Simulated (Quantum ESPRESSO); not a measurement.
# puckered GeS, 1 layer, stepped through strain along the first axis, part 6 of 7

What law, if any, do the results for puckered GeS, 1 layer follow against strain along the first axis?

Quantum ESPRESSO 7.5; plane-wave DFT, PBE, GBRV ultrasoft pseudopotentials.

So far. Step 6 (Band structure, -4 %): Along this path the valence top lies near X and the conduction bottom near Y. Step 7 (Relaxing the ions, -3 %): The relaxation lowers the energy by 4 meV an atom.

## (9) Relaxation with pw.x, 3 %

m7.relax.in reads:

```
&control
  prefix = 'm7.relax'
  outdir = './out'
  pseudo_dir = './pseudo'
  nstep = 40
  forc_conv_thr = 0.0003
  calculation = 'relax'
  tstress = .true.
/
&system
  ibrav = 0
  nat = 4
  ntyp = 2
  ecutwfc = 50
  ecutrho = 250
  occupations = 'smearing'
  smearing = 'fd'
  degauss = 0.002
/
&electrons
  conv_thr = 1e-09
  mixing_beta = 0.4
  electron_maxstep = 120
  mixing_mode = 'plain'
/
&ions
/
ATOMIC_SPECIES
  Ge  72.6300  ge_pbe_v1.4.uspp.F.UPF
  S   32.0600  s_pbe_v1.4.uspp.F.UPF
CELL_PARAMETERS angstrom
  4.65005679235000 0.00000000000000 0.00000000000000
  0.00000000000000 3.64039301200000 0.00000000000000
  0.00000000000000 0.00000000000000 17.44000000000000
ATOMIC_POSITIONS crystal
  Ge  0.068135627500 0.000000000000 0.426337155400
  S   0.431864372500 0.500000000000 0.439249835700
  S   0.931864372500 0.000000000000 0.560750164300
  Ge  0.568135627500 0.500000000000 0.573662844600
K_POINTS automatic
  8 8 1 0 0 0
```

Started as:

```bash
> OMP_NUM_THREADS=1 mpirun -n 4 pw.x -nk 4 -in m7.relax.in > m7.relax.out
```

Log:

```text
[banner, memory and clock lines left out]
Program PWSCF v.7.5 starts
[...]
Message from routine setup:
[...]
number of electrons       =        40.00
     number of Kohn-Sham states=           24
     kinetic-energy cutoff     =      50.0000  Ry
     charge density cutoff     =     250.0000  Ry
[...]
number of k points=    25  Fermi-Dirac smearing, width (Ry)=  0.0020
[...]
Dense  grid:   132967 G-vectors     FFT dimensions: (  48,  36, 180)
[...]
negative rho (up, down):  1.699E-04 0.000E+00
     Starting wfcs are   26 randomized atomic wfcs
[...]
negative rho (up, down):  2.203E-04 0.000E+00
[...]
estimated scf accuracy    <       0.15610933 Ry
[...]
negative rho (up, down):  2.611E-04 0.000E+00
[...]
estimated scf accuracy    <       0.01661758 Ry
[...]
negative rho (up, down):  3.137E-04 0.000E+00
[...]
estimated scf accuracy    <       0.00437459 Ry
[...]
negative rho (up, down):  3.332E-04 0.000E+00
[...]
estimated scf accuracy    <       0.00029377 Ry
[...]
negative rho (up, down):  3.405E-04 0.000E+00
[...]
estimated scf accuracy    <       0.00002715 Ry
[...]
negative rho (up, down):  3.453E-04 0.000E+00
[...]
estimated scf accuracy    <       0.00000235 Ry
[...]
negative rho (up, down):  3.480E-04 0.000E+00
[...]
estimated scf accuracy    <       0.00000065 Ry
[...]
negative rho (up, down):  3.496E-04 0.000E+00
[...]
estimated scf accuracy    <       0.00000029 Ry
[...]
negative rho (up, down):  3.507E-04 0.000E+00
[...]
estimated scf accuracy    <       0.00000003 Ry
[...]
negative rho (up, down):  3.513E-04 0.000E+00
[...]
estimated scf accuracy    <          1.5E-09 Ry
[...]
negative rho (up, down):  3.524E-04 0.000E+00
[...]
the Fermi energy is    -0.7380 ev
!    total energy              =    -475.56509848 Ry
     estimated scf accuracy    <          2.5E-10 Ry
     smearing contrib. (-TS)   =      -0.00000000 Ry
     internal energy E=F+TS    =    -475.56509848 Ry
[...]
one-electron contribution =   -1294.46073318 Ry
     hartree contribution      =     666.19345460 Ry
     xc contribution           =    -133.21441136 Ry
     ewald contribution        =     285.91659147 Ry
     convergence has been achieved in  11 iterations
     negative rho (up, down):  3.524E-04 0.000E+00
[...]
Total force =     0.021121     Total SCF correction =     0.000045
[...]
negative rho (up, down):  3.524E-04 0.000E+00
[...]
negative rho (up, down):  3.545E-04 0.000E+00
[...]
negative rho (up, down):  3.537E-04 0.000E+00
[...]
estimated scf accuracy    <       0.00002550 Ry
[...]
negative rho (up, down):  3.534E-04 0.000E+00
[...]
estimated scf accuracy    <       0.00000358 Ry
[...]
negative rho (up, down):  3.529E-04 0.000E+00
[...]
estimated scf accuracy    <       0.00000074 Ry
[...]
negative rho (up, down):  3.528E-04 0.000E+00
[...]
estimated scf accuracy    <       0.00000006 Ry
[...]
negative rho (up, down):  3.528E-04 0.000E+00
[...]
estimated scf accuracy    <       0.00000001 Ry
[...]
negative rho (up, down):  3.528E-04 0.000E+00
[...]
estimated scf accuracy    <          1.7E-09 Ry
[...]
negative rho (up, down):  3.528E-04 0.000E+00
[...]
the Fermi energy is    -0.7348 ev
!    total energy              =    -475.56549881 Ry
     estimated scf accuracy    <          3.3E-10 Ry
     smearing contrib. (-TS)   =      -0.00000000 Ry
     internal energy E=F+TS    =    -475.56549881 Ry
[...]
one-electron contribution =   -1295.66407550 Ry
     hartree contribution      =     666.78849043 Ry
     xc contribution           =    -133.22139557 Ry
     ewald contribution        =     286.53148182 Ry
     convergence has been achieved in   7 iterations
     negative rho (up, down):  3.528E-04 0.000E+00
[...]
Total force =     0.016787     Total SCF correction =     0.000123
[...]
negative rho (up, down):  3.528E-04 0.000E+00
[...]
negative rho (up, down):  3.548E-04 0.000E+00
[...]
negative rho (up, down):  3.540E-04 0.000E+00
[...]
estimated scf accuracy    <       0.00003013 Ry
[...]
negative rho (up, down):  3.537E-04 0.000E+00
[...]
estimated scf accuracy    <       0.00000420 Ry
[...]
negative rho (up, down):  3.532E-04 0.000E+00
[...]
estimated scf accuracy    <       0.00000088 Ry
[...]
negative rho (up, down):  3.530E-04 0.000E+00
[...]
estimated scf accuracy    <       0.00000008 Ry
[...]
negative rho (up, down):  3.530E-04 0.000E+00
[...]
estimated scf accuracy    <       0.00000002 Ry
[...]
negative rho (up, down):  3.530E-04 0.000E+00
[...]
estimated scf accuracy    <          2.2E-09 Ry
[...]
negative rho (up, down):  3.530E-04 0.000E+00
[...]
estimated scf accuracy    <          4.2E-10 Ry
[...]
negative rho (up, down):  3.530E-04 0.000E+00
[...]
estimated scf accuracy    <          9.7E-11 Ry
[...]
negative rho (up, down):  3.530E-04 0.000E+00
[...]
the Fermi energy is    -0.7317 ev
!    total energy              =    -475.56583257 Ry
     estimated scf accuracy    <          1.7E-11 Ry
     smearing contrib. (-TS)   =      -0.00000000 Ry
     internal energy E=F+TS    =    -475.56583257 Ry
[...]
one-electron contribution =   -1296.96184152 Ry
     hartree contribution      =     667.43015773 Ry
     xc contribution           =    -133.22915229 Ry
     ewald contribution        =     287.19500352 Ry
     convergence has been achieved in   9 iterations
     negative rho (up, down):  3.530E-04 0.000E+00
[...]
Total force =     0.011772     Total SCF correction =     0.000028
[...]
negative rho (up, down):  3.530E-04 0.000E+00
[...]
negative rho (up, down):  3.553E-04 0.000E+00
[...]
negative rho (up, down):  3.542E-04 0.000E+00
[...]
estimated scf accuracy    <       0.00006580 Ry
[...]
negative rho (up, down):  3.538E-04 0.000E+00
[...]
estimated scf accuracy    <       0.00000918 Ry
[...]
negative rho (up, down):  3.533E-04 0.000E+00
[...]
estimated scf accuracy    <       0.00000193 Ry
[...]
negative rho (up, down):  3.532E-04 0.000E+00
[...]
estimated scf accuracy    <       0.00000016 Ry
[...]
negative rho (up, down):  3.531E-04 0.000E+00
[...]
estimated scf accuracy    <       0.00000003 Ry
[...]
negative rho (up, down):  3.532E-04 0.000E+00
[...]
estimated scf accuracy    <          1.7E-09 Ry
[...]
negative rho (up, down):  3.532E-04 0.000E+00
[...]
internal energy E=F+TS    =    -475.56611346 Ry
[...]
one-electron contribution =   -1298.83142235 Ry
     hartree contribution      =     668.35388380 Ry
     xc contribution           =    -133.24091307 Ry
     ewald contribution        =     288.15233817 Ry
     convergence has been achieved in   8 iterations
     negative rho (up, down):  3.532E-04 0.000E+00
[...]
Total force =     0.004201     Total SCF correction =     0.000029
[...]
negative rho (up, down):  3.532E-04 0.000E+00
[...]
negative rho (up, down):  3.542E-04 0.000E+00
[...]
negative rho (up, down):  3.537E-04 0.000E+00
[...]
estimated scf accuracy    <       0.00001740 Ry
[...]
negative rho (up, down):  3.535E-04 0.000E+00
[...]
estimated scf accuracy    <       0.00000237 Ry
[...]
negative rho (up, down):  3.533E-04 0.000E+00
[...]
estimated scf accuracy    <       0.00000050 Ry
[...]
negative rho (up, down):  3.532E-04 0.000E+00
[...]
estimated scf accuracy    <       0.00000004 Ry
[...]
negative rho (up, down):  3.532E-04 0.000E+00
[...]
estimated scf accuracy    <          5.9E-09 Ry
[...]
negative rho (up, down):  3.532E-04 0.000E+00
[...]
estimated scf accuracy    <          7.2E-10 Ry
[...]
negative rho (up, down):  3.532E-04 0.000E+00
[...]
estimated scf accuracy    <          1.2E-10 Ry
[...]
negative rho (up, down):  3.532E-04 0.000E+00
[...]
estimated scf accuracy    <          1.0E-10 Ry
[...]
negative rho (up, down):  3.532E-04 0.000E+00
[...]
the Fermi energy is    -0.7113 ev
!    total energy              =    -475.56615197 Ry
     estimated scf accuracy    <          3.5E-12 Ry
     smearing contrib. (-TS)   =      -0.00000000 Ry
     internal energy E=F+TS    =    -475.56615197 Ry
[...]
one-electron contribution =   -1299.70568749 Ry
     hartree contribution      =     668.78547142 Ry
     xc contribution           =    -133.24701377 Ry
     ewald contribution        =     288.60107786 Ry
     convergence has been achieved in   9 iterations
     negative rho (up, down):  3.532E-04 0.000E+00
[...]
Total force =     0.001821     Total SCF correction =     0.000013
[...]
negative rho (up, down):  3.532E-04 0.000E+00
[...]
negative rho (up, down):  3.528E-04 0.000E+00
[...]
negative rho (up, down):  3.528E-04 0.000E+00
[...]
estimated scf accuracy    <       0.00000005 Ry
[...]
negative rho (up, down):  3.529E-04 0.000E+00
[...]
estimated scf accuracy    <       0.00000001 Ry
[...]
negative rho (up, down):  3.529E-04 0.000E+00
[...]
estimated scf accuracy    <          2.5E-09 Ry
[...]
negative rho (up, down):  3.530E-04 0.000E+00
[...]
estimated scf accuracy    <          8.6E-11 Ry
[...]
negative rho (up, down):  3.530E-04 0.000E+00
[...]
estimated scf accuracy    <          1.4E-11 Ry
[...]
negative rho (up, down):  3.530E-04 0.000E+00
[...]
the Fermi energy is    -0.7114 ev
!    total energy              =    -475.56615525 Ry
     estimated scf accuracy    <          1.2E-12 Ry
     smearing contrib. (-TS)   =      -0.00000000 Ry
     internal energy E=F+TS    =    -475.56615525 Ry
[...]
one-electron contribution =   -1299.63035434 Ry
     hartree contribution      =     668.74810592 Ry
     xc contribution           =    -133.24707935 Ry
     ewald contribution        =     288.56317252 Ry
     convergence has been achieved in   6 iterations
     negative rho (up, down):  3.530E-04 0.000E+00
[...]
Total force =     0.001757     Total SCF correction =     0.000002
[...]
negative rho (up, down):  3.530E-04 0.000E+00
[...]
WARNING: bfgs curvature condition failed, Theta= 0.832
[...]
negative rho (up, down):  3.525E-04 0.000E+00
[...]
negative rho (up, down):  3.526E-04 0.000E+00
[...]
estimated scf accuracy    <       0.00000007 Ry
[...]
negative rho (up, down):  3.526E-04 0.000E+00
[...]
estimated scf accuracy    <       0.00000002 Ry
[...]
negative rho (up, down):  3.527E-04 0.000E+00
[...]
estimated scf accuracy    <          3.4E-09 Ry
[...]
negative rho (up, down):  3.527E-04 0.000E+00
[...]
estimated scf accuracy    <          1.2E-10 Ry
[...]
negative rho (up, down):  3.527E-04 0.000E+00
[...]
estimated scf accuracy    <          1.8E-11 Ry
[...]
negative rho (up, down):  3.527E-04 0.000E+00
[...]
the Fermi energy is    -0.7117 ev
!    total energy              =    -475.56615876 Ry
     estimated scf accuracy    <          1.9E-12 Ry
     smearing contrib. (-TS)   =      -0.00000000 Ry
     internal energy E=F+TS    =    -475.56615876 Ry
[...]
one-electron contribution =   -1299.54467520 Ry
     hartree contribution      =     668.70562699 Ry
     xc contribution           =    -133.24713533 Ry
     ewald contribution        =     288.52002478 Ry
     convergence has been achieved in   6 iterations
     negative rho (up, down):  3.527E-04 0.000E+00
[...]
Total force =     0.001691     Total SCF correction =     0.000003
[...]
negative rho (up, down):  3.527E-04 0.000E+00
[...]
negative rho (up, down):  3.520E-04 0.000E+00
[...]
negative rho (up, down):  3.521E-04 0.000E+00
[...]
estimated scf accuracy    <       0.00000016 Ry
[...]
negative rho (up, down):  3.522E-04 0.000E+00
[...]
estimated scf accuracy    <       0.00000004 Ry
[...]
negative rho (up, down):  3.523E-04 0.000E+00
[...]
estimated scf accuracy    <          8.5E-09 Ry
[...]
negative rho (up, down):  3.523E-04 0.000E+00
[...]
estimated scf accuracy    <          3.2E-10 Ry
[...]
negative rho (up, down):  3.523E-04 0.000E+00
[...]
estimated scf accuracy    <          4.4E-11 Ry
[...]
negative rho (up, down):  3.523E-04 0.000E+00
[...]
the Fermi energy is    -0.7121 ev
!    total energy              =    -475.56616384 Ry
     estimated scf accuracy    <          5.4E-12 Ry
     smearing contrib. (-TS)   =      -0.00000000 Ry
     internal energy E=F+TS    =    -475.56616384 Ry
[...]
one-electron contribution =   -1299.41051961 Ry
     hartree contribution      =     668.63912283 Ry
     xc contribution           =    -133.24718561 Ry
     ewald contribution        =     288.45241856 Ry
     convergence has been achieved in   6 iterations
     negative rho (up, down):  3.523E-04 0.000E+00
[...]
Total force =     0.001585     Total SCF correction =     0.000008
[...]
negative rho (up, down):  3.523E-04 0.000E+00
[...]
negative rho (up, down):  3.512E-04 0.000E+00
[...]
negative rho (up, down):  3.514E-04 0.000E+00
[...]
estimated scf accuracy    <       0.00000036 Ry
[...]
negative rho (up, down):  3.516E-04 0.000E+00
[...]
estimated scf accuracy    <       0.00000009 Ry
[...]
negative rho (up, down):  3.517E-04 0.000E+00
[...]
estimated scf accuracy    <       0.00000002 Ry
[...]
negative rho (up, down):  3.518E-04 0.000E+00
[...]
estimated scf accuracy    <          7.0E-10 Ry
[...]
negative rho (up, down):  3.518E-04 0.000E+00
[...]
estimated scf accuracy    <          9.7E-11 Ry
[...]
negative rho (up, down):  3.518E-04 0.000E+00
[...]
estimated scf accuracy    <          1.2E-11 Ry
[...]
negative rho (up, down):  3.518E-04 0.000E+00
[...]
the Fermi energy is    -0.7128 ev
!    total energy              =    -475.56617081 Ry
     estimated scf accuracy    <          1.2E-12 Ry
     smearing contrib. (-TS)   =      -0.00000000 Ry
     internal energy E=F+TS    =    -475.56617081 Ry
[...]
one-electron contribution =   -1299.21223384 Ry
     hartree contribution      =     668.54084291 Ry
     xc contribution           =    -133.24726720 Ry
     ewald contribution        =     288.35248733 Ry
     convergence has been achieved in   7 iterations
     negative rho (up, down):  3.518E-04 0.000E+00
[...]
Total force =     0.001435     Total SCF correction =     0.000004
[...]
negative rho (up, down):  3.518E-04 0.000E+00
[...]
```

The job ended after 7.3 min (4 MPI ranks of Arm Neoverse V1, shared host; peak memory 0.96 GiB; 29 min of CPU time).

Relaxation path:

```csv
step,energy less that of the first step (eV),largest force (eV/Å)
1,0.0000,0.2857
2,-0.0054,0.2255
3,-0.0100,0.1556
4,-0.0138,0.0568
5,-0.0143,0.0243
6,-0.0144,0.0233
7,-0.0144,0.0224
8,-0.0145,0.0209
9,-0.0146,0.0188
10,-0.0147,0.0155
11,-0.0149,0.0112
12,-0.0150,0.0048
```

The atoms that moved most (Å):

```csv
atom,dx,dy,dz,length
S2,-0.028,0.000,0.017,0.032
S3,-0.028,0.000,-0.017,0.032
Ge4,0.028,0.000,0.000,0.028
Ge1,0.028,0.000,0.000,0.028
```

Final coordinates:

```xyz
4
Lattice="4.6501 0.0000 0.0000 0.0000 3.6404 0.0000 0.0000 0.0000 17.4400" Properties=species:S:1:pos:R:3
Ge    0.3444    0.0000    7.4351
S     1.9807    1.8202    7.6777
S     4.3057    0.0000    9.7623
Ge    2.6694    1.8202   10.0049
```

The relaxation lowers the energy by 4 meV an atom.

Numbers from this step:

| Quantity | Value |
| --- | --- |
| free energy | -6470.4078 eV |
| Fermi energy | -0.7184 eV |

## (10) Self-consistent run, 3 %

m7.scf.in reads:

```
&control
  prefix = 'm7.scf'
  outdir = './out'
  pseudo_dir = './pseudo'
  calculation = 'scf'
  tprnfor = .true.
/
&system
  ibrav = 0
  nat = 4
  ntyp = 2
  ecutwfc = 40
  ecutrho = 200
  occupations = 'smearing'
  smearing = 'fd'
  degauss = 0.002
  nbnd = 24
/
&electrons
  conv_thr = 1e-09
  mixing_beta = 0.4
  electron_maxstep = 120
  mixing_mode = 'plain'
/
ATOMIC_SPECIES
  Ge  72.6300  ge_pbe_v1.4.uspp.F.UPF
  S   32.0600  s_pbe_v1.4.uspp.F.UPF
CELL_PARAMETERS angstrom
  4.65005679235000 0.00000000000000 0.00000000000000
  0.00000000000000 3.64039301200000 0.00000000000000
  0.00000000000000 0.00000000000000 17.44000000000000
ATOMIC_POSITIONS crystal
  Ge  0.074054530700 0.000000000000 0.426321732600
  S   0.425945469300 0.500000000000 0.440235906200
  S   0.925945469300 0.000000000000 0.559764093800
  Ge  0.574054530700 0.500000000000 0.573678267400
K_POINTS automatic
  8 8 1 0 0 0
```

Started as:

```bash
> OMP_NUM_THREADS=1 mpirun -n 4 pw.x -nk 4 -in m7.scf.in > m7.scf.out
```

Log:

```text
[banner, memory and clock lines left out]
Program PWSCF v.7.5 starts
[...]
Message from routine setup:
[...]
number of electrons       =        40.00
     number of Kohn-Sham states=           24
     kinetic-energy cutoff     =      40.0000  Ry
     charge density cutoff     =     200.0000  Ry
[...]
number of k points=    25  Fermi-Dirac smearing, width (Ry)=  0.0020
[...]
Dense  grid:    95213 G-vectors     FFT dimensions: (  40,  32, 150)
[...]
negative rho (up, down):  2.431E-04 0.000E+00
     Starting wfcs are   26 randomized atomic wfcs
[...]
negative rho (up, down):  1.156E-04 0.000E+00
[...]
estimated scf accuracy    <       0.14828859 Ry
[...]
negative rho (up, down):  4.639E-05 0.000E+00
[...]
estimated scf accuracy    <       0.01629249 Ry
[...]
negative rho (up, down):  7.979E-05 0.000E+00
[...]
estimated scf accuracy    <       0.00430662 Ry
[...]
negative rho (up, down):  6.852E-05 0.000E+00
[...]
estimated scf accuracy    <       0.00026905 Ry
[...]
negative rho (up, down):  5.600E-05 0.000E+00
[...]
estimated scf accuracy    <       0.00002705 Ry
[...]
negative rho (up, down):  5.273E-05 0.000E+00
[...]
estimated scf accuracy    <       0.00000176 Ry
[...]
negative rho (up, down):  5.340E-05 0.000E+00
[...]
estimated scf accuracy    <       0.00000055 Ry
[...]
negative rho (up, down):  5.507E-05 0.000E+00
[...]
estimated scf accuracy    <       0.00000025 Ry
[...]
negative rho (up, down):  5.649E-05 0.000E+00
[...]
estimated scf accuracy    <       0.00000003 Ry
[...]
negative rho (up, down):  5.751E-05 0.000E+00
[...]
estimated scf accuracy    <          2.8E-09 Ry
[...]
negative rho (up, down):  5.927E-05 0.000E+00
[...]
the Fermi energy is    -0.7179 ev
!    total energy              =    -475.56533358 Ry
     estimated scf accuracy    <          8.4E-10 Ry
     smearing contrib. (-TS)   =      -0.00000000 Ry
     internal energy E=F+TS    =    -475.56533358 Ry
[...]
one-electron contribution =   -1297.81395735 Ry
     hartree contribution      =     667.85026533 Ry
     xc contribution           =    -133.24881067 Ry
     ewald contribution        =     287.64716912 Ry
     convergence has been achieved in  11 iterations
     negative rho (up, down):  5.927E-05 0.000E+00
[...]
Total force =     0.000375     Total SCF correction =     0.000098
[...]
```

It took 37 s on 4 MPI ranks; peak memory 0.72 GiB; 2.5 min of CPU time.

This step gave:

- free energy: -6470.3960 eV
- Fermi energy: -0.7179 eV
- valence top, on the run's zero: -1.735 eV
- conduction bottom, on the run's zero: 0.1041 eV
- gap by band count: 1.839 eV

(Part 6 of 7 ends here.)

[Logs are printed without paths, hosts, clocks, repeated set-up lines and the standing remarks that a program may print on its own settings, such as how far it seeks lower states.]

[Hosts, paths, dates, database ids (printed as entryN), source tags and the programs' standing remarks are cut or masked in the printed files.]

[Maps of the electrostatic potential energy from the unnamed code leave out the sawtooth potential of an applied field or a dipole correction, so their vacuum need not be flat; planar profiles and work functions include it.]
